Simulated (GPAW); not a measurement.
**FeCo (bcc Fe8Co8): moments or none**

Aim: find out whether FeCo (bcc Fe8Co8) carries moments when they start parallel, and what they gain.

Program: GPAW 26.7.0. Level of theory: PBE; plane waves with GPAW's PAW setups, scalar-relativistic. Results are calculated unless marked as measured.

### 1. The structure

The structure is cubic, space group Pm-3m (No. 221). Conventional cell: a = 2.848 Å, b = 2.848 Å, c = 2.848 Å, α = 90.00°, β = 90.00°, γ = 90.00°. Nearest to Co lie 8 Fe at 2.47 Å. Fe has 8 Co at 2.47 Å nearest. ordered model alloy on an ideal lattice, lattice constant by linear interpolation, atoms not relaxed. Farther neighbours are not listed.

The cell is a made-up one and need not be a known phase.

### 2. Start 1: ferro ++++++++++++++++

The parallel start comes first: it fits the smallest cell, keeps the most symmetry and shows whether parallel moments form.

Input file order1.py:

```python
import json
import numpy as np
from ase import Atoms
from ase.parallel import paropen, parprint
from gpaw import GPAW

atoms = Atoms(['Co', 'Fe', 'Co', 'Fe', 'Co', 'Fe', 'Co', 'Fe', 'Co', 'Fe', 'Co', 'Fe', 'Co', 'Fe', 'Co', 'Fe'],
    cell=[[5.696, 0.0, 0.0],
         [0.0, 5.696, 0.0],
         [0.0, 0.0, 5.696]],
    scaled_positions=[[0.0, 0.0, 0.0],
         [0.25, 0.25, 0.25],
         [0.0, 0.0, 0.5],
         [0.25, 0.25, 0.75],
         [0.0, 0.5, 0.0],
         [0.25, 0.75, 0.25],
         [0.0, 0.5, 0.5],
         [0.25, 0.75, 0.75],
         [0.5, 0.0, 0.0],
         [0.75, 0.25, 0.25],
         [0.5, 0.0, 0.5],
         [0.75, 0.25, 0.75],
         [0.5, 0.5, 0.0],
         [0.75, 0.75, 0.25],
         [0.5, 0.5, 0.5],
         [0.75, 0.75, 0.75]],
    pbc=True,
    magmoms=[1.8, 2.4, 1.8, 2.4, 1.8, 2.4, 1.8, 2.4, 1.8, 2.4, 1.8, 2.4, 1.8, 2.4, 1.8, 2.4])
atoms.calc = GPAW(mode={'name': 'pw', 'ecut': 450},
    xc='PBE',
    kpts={'size': (7, 7, 7), 'gamma': True},
    occupations={'name': 'fermi-dirac', 'width': 0.05},
    convergence={'density': 1e-05, 'energy': 1e-05},
    maxiter=200,
    mixer={'name': 'pulay', 'beta': 0.04, 'nmaxold': 8, 'weight': 100},
    symmetry={'tolerance': 1e-4},
    txt='order1.txt')
e = atoms.get_potential_energy(force_consistent=True)
res = {'free_energy': e, 'energy_sigma0': atoms.get_potential_energy(), 'fermi_energy': atoms.calc.get_fermi_level()}
res['moments'] = atoms.get_magnetic_moments().tolist()
res['total'] = atoms.get_magnetic_moment()
parprint('site moments (muB):', np.round(res['moments'], 3))
parprint(f"total moment: {res['total']:.3f} muB")
parprint(f'free energy: {e:.6f} eV')
atoms.calc.write('order1.gpw')
with paropen('results.json', 'w') as f:
    json.dump(res, f)
```

The run is started by

```bash
$ OMP_NUM_THREADS=1 mpirun -n 4 gpaw python order1.py > order1.log
```

Numbers of over 12 decimals in the logs are rounded to 6 here.

The program printed:

```text
site moments (muB): [1.825 2.797 1.825 2.797 1.825 2.797 1.825 2.797 1.825 2.797 1.825 2.797
 1.825 2.797 1.825 2.797]
total moment: 36.321 muB
free energy: -137.815705 eV

--- order1.txt ---
Input parameters:
  mode=PW(ecut=450),
  convergence={'density': 1e-05, 'energy': 1e-05},
  kpts=MonkhorstPack(size=(7, 7, 7), gamma=True),
  maxiter=200,
  mixer=Pulay(name='pulay', nmaxold=8, beta=0.04, weight=100, sigma=0.015, g_ss=None),
  occupations=Occupations(name='fermi-dirac', width=0.05),
  symmetry=Symmetry(tolerance=0.0001),
  xc=XC(name='PBE')

Diagonalizing LCAO Hamiltonian
Converting LCAO to pw mode
    .-------------.
   /|             |
  / |             |
 *  |  Fe     Fe  |
 |  |Fe     Fe    |
 |Co|    Co       |
 |  |  Fe     Fe  |
 Co .Fe-Co--Fe----.
 | /             /
 |/o     Co     /
 Co-----Co-----*

Atoms  # Å, Bohr magnetons
|    | symbol |        x |        y |        z |    initial magnetic moments |
|----|--------|----------|----------|----------|-----------------------------|
|  0 |     Co | 0.000000 | 0.000000 | 0.000000 | ( 0.0000,  0.0000,  1.8000) |
|  1 |     Fe | 1.424000 | 1.424000 | 1.424000 | ( 0.0000,  0.0000,  2.4000) |
|  2 |     Co | 0.000000 | 0.000000 | 2.848000 | ( 0.0000,  0.0000,  1.8000) |
|  3 |     Fe | 1.424000 | 1.424000 | 4.272000 | ( 0.0000,  0.0000,  2.4000) |
|  4 |     Co | 0.000000 | 2.848000 | 0.000000 | ( 0.0000,  0.0000,  1.8000) |
|  5 |     Fe | 1.424000 | 4.272000 | 1.424000 | ( 0.0000,  0.0000,  2.4000) |
|  6 |     Co | 0.000000 | 2.848000 | 2.848000 | ( 0.0000,  0.0000,  1.8000) |
|  7 |     Fe | 1.424000 | 4.272000 | 4.272000 | ( 0.0000,  0.0000,  2.4000) |
|  8 |     Co | 2.848000 | 0.000000 | 0.000000 | ( 0.0000,  0.0000,  1.8000) |
|  9 |     Fe | 4.272000 | 1.424000 | 1.424000 | ( 0.0000,  0.0000,  2.4000) |
| 10 |     Co | 2.848000 | 0.000000 | 2.848000 | ( 0.0000,  0.0000,  1.8000) |
| 11 |     Fe | 4.272000 | 1.424000 | 4.272000 | ( 0.0000,  0.0000,  2.4000) |
| 12 |     Co | 2.848000 | 2.848000 | 0.000000 | ( 0.0000,  0.0000,  1.8000) |
| 13 |     Fe | 4.272000 | 4.272000 | 1.424000 | ( 0.0000,  0.0000,  2.4000) |
| 14 |     Co | 2.848000 | 2.848000 | 2.848000 | ( 0.0000,  0.0000,  1.8000) |
| 15 |     Fe | 4.272000 | 4.272000 | 4.272000 | ( 0.0000,  0.0000,  2.4000) |

Unit cell  # Å
| periodic |        x |        y |        z |  lengths |    angles |
|----------|----------|----------|----------|----------|-----------|
|      yes | 5.696000 | 0.000000 | 0.000000 | 5.696000 | 90.000000 |
|      yes | 0.000000 | 5.696000 | 0.000000 | 5.696000 | 90.000000 |
|      yes | 0.000000 | 0.000000 | 5.696000 | 5.696000 | 90.000000 |

Number of symmetries: 48

BZ-sampling:
  Number of BZ points: 343
  Number of IBZ points: 20

  Monkhorst-Pack size: [7, 7, 7]
  Monkhorst-Pack shift: [0, 0, 0]

K-points  # in reciprocal-cell coordinates
|     |                                coordinates |     weight |
|-----|--------------------------------------------|------------|
|   0 | (  0.00000000,   0.00000000,   0.00000000) | 0.00291545 |
|   1 | (  0.14285714,   0.00000000,   0.00000000) | 0.01749271 |
|   2 | (  0.14285714,   0.14285714,   0.00000000) | 0.03498542 |
|   3 | (  0.14285714,   0.14285714,   0.14285714) | 0.02332362 |
|   4 | (  0.28571429,   0.00000000,   0.00000000) | 0.01749271 |
|   5 | (  0.28571429,   0.14285714,   0.00000000) | 0.06997085 |
|   6 | (  0.28571429,   0.14285714,   0.14285714) | 0.06997085 |
|   7 | (  0.28571429,   0.28571429,   0.00000000) | 0.03498542 |
|   8 | (  0.28571429,   0.28571429,   0.14285714) | 0.06997085 |
|   9 | (  0.28571429,   0.28571429,   0.28571429) | 0.02332362 |
| ... |                                            |            |
|  19 | (  0.42857143,   0.42857143,   0.42857143) | 0.02332362 |

Plane wave coefficients: 4024
Cutoff: 450.000000 eV

Spin-components: 2 (collinear spins)
Bands:           106
Projectors:      96
Spin-degeneracy: 1
Datatype:        complex128

Parallelization:
  kpt:    4
  domain: 1
  band:   1

Density:
  Valence electrons: 136.0
  Components: 2
  Grid points: [28 28 28]
  Charge: 0.0  # |e|

Potential:
  Grid points: [28 28 28]

species:
  Co:
    name:    Cobalt
    Z:       27.0
    valence: 9
    core:    18
    charge:  0.0  # [|e|]
    compensation charges:
      type: gauss
      rc: 0.32  # [Å]
      lmax: 2
    cutoffs:
      filter: 1.87  # [Å]
      core: 2.55  # [Å]
    projectors
    | kind |    occ | energy [eV] | rcut [Å] |
    |------|--------|-------------|----------|
    |   4s |  2.000 |      -5.469 |    1.005 |
    |   4p |  0.000 |      -1.277 |    1.058 |
    |   3d |  7.000 |      -8.205 |    1.005 |
    |    s |        |      21.742 |    1.005 |
    |    p |        |      25.934 |    1.058 |
    |    d |        |      19.007 |    1.005 |

    Using partial waves for Co as LCAO basis

  Fe:
    name:    Iron
    Z:       26.0
    valence: 8
    core:    18
    charge:  0.0  # [|e|]
    compensation charges:
      type: gauss
      rc: 0.33  # [Å]
      lmax: 2
    cutoffs:
      filter: 2.06  # [Å]
      core: 2.67  # [Å]
    projectors
    | kind |    occ | energy [eV] | rcut [Å] |
    |------|--------|-------------|----------|
    |   4s |  2.000 |      -5.291 |    1.164 |
    |   4p |  0.000 |      -1.326 |    1.058 |
    |   3d |  6.000 |      -7.505 |    1.058 |
    |    s |        |      21.920 |    1.164 |
    |    p |        |      25.885 |    1.058 |
    |    d |        |      19.706 |    1.058 |

    Using partial waves for Fe as LCAO basis

Reference energy: -580177.316045  # eV

eigensolver:
  PPCG
  Converge bands: occupied
  niter=2

density mixing:
  Pulay-Mixer
  Linear mixing parameters: 0.04
  Old densities: 8
  Fourier metric: weight=100, sigma=0.015

occupation numbers:
  Fermi-Dirac:
    width: 0.0500  # eV

poisson solver:
  ecut: 3600.000000  # eV

xc functional:
  name: PBE with 2 nearest neighbor stencil

convergence criteria:
- Maximum integral of absolute [dens]ity change: 1e-05 electrons / valence electron
- Maximum [total energy] change in last 3 cyles: 1e-05 eV / valence electron
- Maximum integral of absolute [eigenst]ate change: 4e-08 eV^2 / valence electron
maximum number of iterations: 200

SCF iterations
|iter     |      energy | eigst |  dens |  magmom |
|---------|-------------|-------|-------|---------|
|iter:   1|       0s | -135.473547 | +0.45 |       | +33.6560|
|iter:   2|       7s | -135.634838 | -1.10 | -1.02 | +33.7178|
|iter:   3|      14s | -135.678785 | -1.99 | -1.06 | +33.7882|
|iter:   4|      21s | -135.983546 | -2.06 | -1.09 | +34.0799|
|iter:   5|      28s | -136.480088 | -2.49 | -1.20 | +34.3756|
|iter:   6|      35s | -137.830191 | -1.35 | -1.26 | +36.3244|
|iter:   7|      42s | -137.737543 | -2.10 | -1.67 | +36.0043|
|iter:   8|      48s | -137.749255 | -3.07 | -2.18 | +35.8746|
|iter:   9|      55s | -137.774724 | -2.57 | -1.91 | +36.2737|
|iter:  10|      61s | -137.770510 | -3.67 | -2.37 | +36.2593|
|iter:  11|      69s | -137.771092 | -4.46 | -2.77 | +36.3064|
|iter:  12|      77s | -137.771189c| -5.29 | -3.07 | +36.3108|
|iter:  13|      86s | -137.771332c| -5.74 | -3.12 | +36.3118|
|iter:  14|      93s | -137.771635c| -5.35 | -3.28 | +36.3234|
|iter:  15|     100s | -137.771633c| -6.32 | -3.87 | +36.3229|
|iter:  16|     107s | -137.771653c| -6.88 | -3.95 | +36.3223|
|iter:  17|     114s | -137.771655c| -7.54c| -4.38 | +36.3208|
|iter:  18|     118s | -137.771655c| -7.98c| -4.70 | +36.3208|
|iter:  19|     122s | -137.771656c| -8.12c| -4.72 | +36.3208|
|iter:  20|     126s | -137.771656c| -7.87c| -4.76 | +36.3209|
|iter:  21|     131s | -137.771655c| -7.79c| -4.76 | +36.3212|
|iter:  22|     134s | -137.771656c| -7.71c| -4.91 | +36.3212|
|iter:  23|     138s | -137.771656c| -8.76c| -5.32c| +36.3212|

Converged in 23 steps
Energy contributions relative to reference atoms: (reference = -580177.316045)

Energy contributions:
  Kinetic:         131.841230
  Coulomb:        -109.613847
  Zero:              3.306448
  External:          0.000000
  Xc:             -163.261438
  Entropy:          -0.088097
  Spinorbit:         0.000000
  ----------------------------
  Free energy:    -137.815705
  Extrapolated:   -137.771656

dipole moment: (-61.590379, -61.590379, -61.590379)  # |e|*Ang

Total magnetic moment: (0.000000, 0.000000, 36.321229)

Local magnetic moments
|        x |        y |        z |
|----------|----------|----------|
| 0.000000 | 0.000000 | 1.824732 |  # Co   0
| 0.000000 | 0.000000 | 2.796814 |  # Fe   1
| 0.000000 | 0.000000 | 1.824732 |  # Co   2
| 0.000000 | 0.000000 | 2.796814 |  # Fe   3
| 0.000000 | 0.000000 | 1.824732 |  # Co   4
| 0.000000 | 0.000000 | 2.796814 |  # Fe   5
| 0.000000 | 0.000000 | 1.824732 |  # Co   6
| 0.000000 | 0.000000 | 2.796814 |  # Fe   7
| 0.000000 | 0.000000 | 1.824732 |  # Co   8
| 0.000000 | 0.000000 | 2.796814 |  # Fe   9
| 0.000000 | 0.000000 | 1.824732 |  # Co  10
| 0.000000 | 0.000000 | 2.796814 |  # Fe  11
| 0.000000 | 0.000000 | 1.824732 |  # Co  12
| 0.000000 | 0.000000 | 2.796814 |  # Fe  13
| 0.000000 | 0.000000 | 1.824732 |  # Co  14
| 0.000000 | 0.000000 | 2.796814 |  # Fe  15

Fermi level: 10.389
Eigenvalues  # (at kpt = [0.000, 0.000, 0.000])
| band index |      eig [eV] | occ [0-1] |      eig [eV] | occ [0-1] |
|------------|---------------|-----------|---------------|-----------|
|          0 |         1.229 |     1.000 |         1.372 |     1.000 |
|        ... |               |           |               |           |
|         67 |         8.617 |     1.000 |        11.064 |     0.000 |
|         68 |         8.617 |     1.000 |        11.179 |     0.000 |
|         69 |         8.617 |     1.000 |        11.179 |     0.000 |
|         70 |         8.651 |     1.000 |        11.179 |     0.000 |
|         71 |         8.651 |     1.000 |        11.199 |     0.000 |
|         72 |         9.432 |     1.000 |        11.199 |     0.000 |
|         73 |         9.432 |     1.000 |        11.570 |     0.000 |
|         74 |         9.432 |     1.000 |        11.570 |     0.000 |
|         75 |         9.479 |     1.000 |        11.570 |     0.000 |
|         76 |         9.479 |     1.000 |        11.864 |     0.000 |
|         77 |         9.479 |     1.000 |        11.864 |     0.000 |
|         78 |         9.719 |     1.000 |        11.864 |     0.000 |
|         79 |         9.719 |     1.000 |        11.911 |     0.000 |
|         80 |         9.719 |     1.000 |        11.911 |     0.000 |
|         81 |         9.721 |     1.000 |        11.915 |     0.000 |
|         82 |         9.721 |     1.000 |        11.915 |     0.000 |
|        ... |               |           |               |           |
|        105 |        19.317 |     0.000 |        19.573 |     0.000 |

No gap
No difference between direct/indirect transitions
```

Wall time 2.7 min (4 MPI ranks of AMD EPYC 7B13 (Zen 3), shared host); peak memory 1.3 GiB.

Spin moment in the augmentation sphere by atom:

```tsv
atom	spin moment in the augmentation sphere (μB)
Co1	1.82
Fe2	2.80
Co3	1.82
Fe4	2.80
Co5	1.82
Fe6	2.80
Co7	1.82
Fe8	2.80
Co9	1.82
Fe10	2.80
Co11	1.82
Fe12	2.80
Co13	1.82
Fe14	2.80
Co15	1.82
Fe16	2.80
```

Read from the output:

```yaml
magnetization: 36.32 μB
final_state: ferromagnetic
```

After 23 cycles the largest moment stands at 2.80 μB.

(Part 1 of 2 ends here.)

[Logs and program files are shortened in this print: banners, set-up blocks, solver, clock and traceback lines can be left out without a mark of their own.]

[Logs are printed without paths, hosts, clocks, repeated set-up lines and the standing remarks that a program may print on its own settings, such as how far it seeks lower states.]

[Hosts, paths, dates, database ids (printed as entryN), source tags and the programs' standing remarks are cut or masked in the printed files.]

[Where a cell is said to come from a database of computed structures, the database is the Materials Project.]
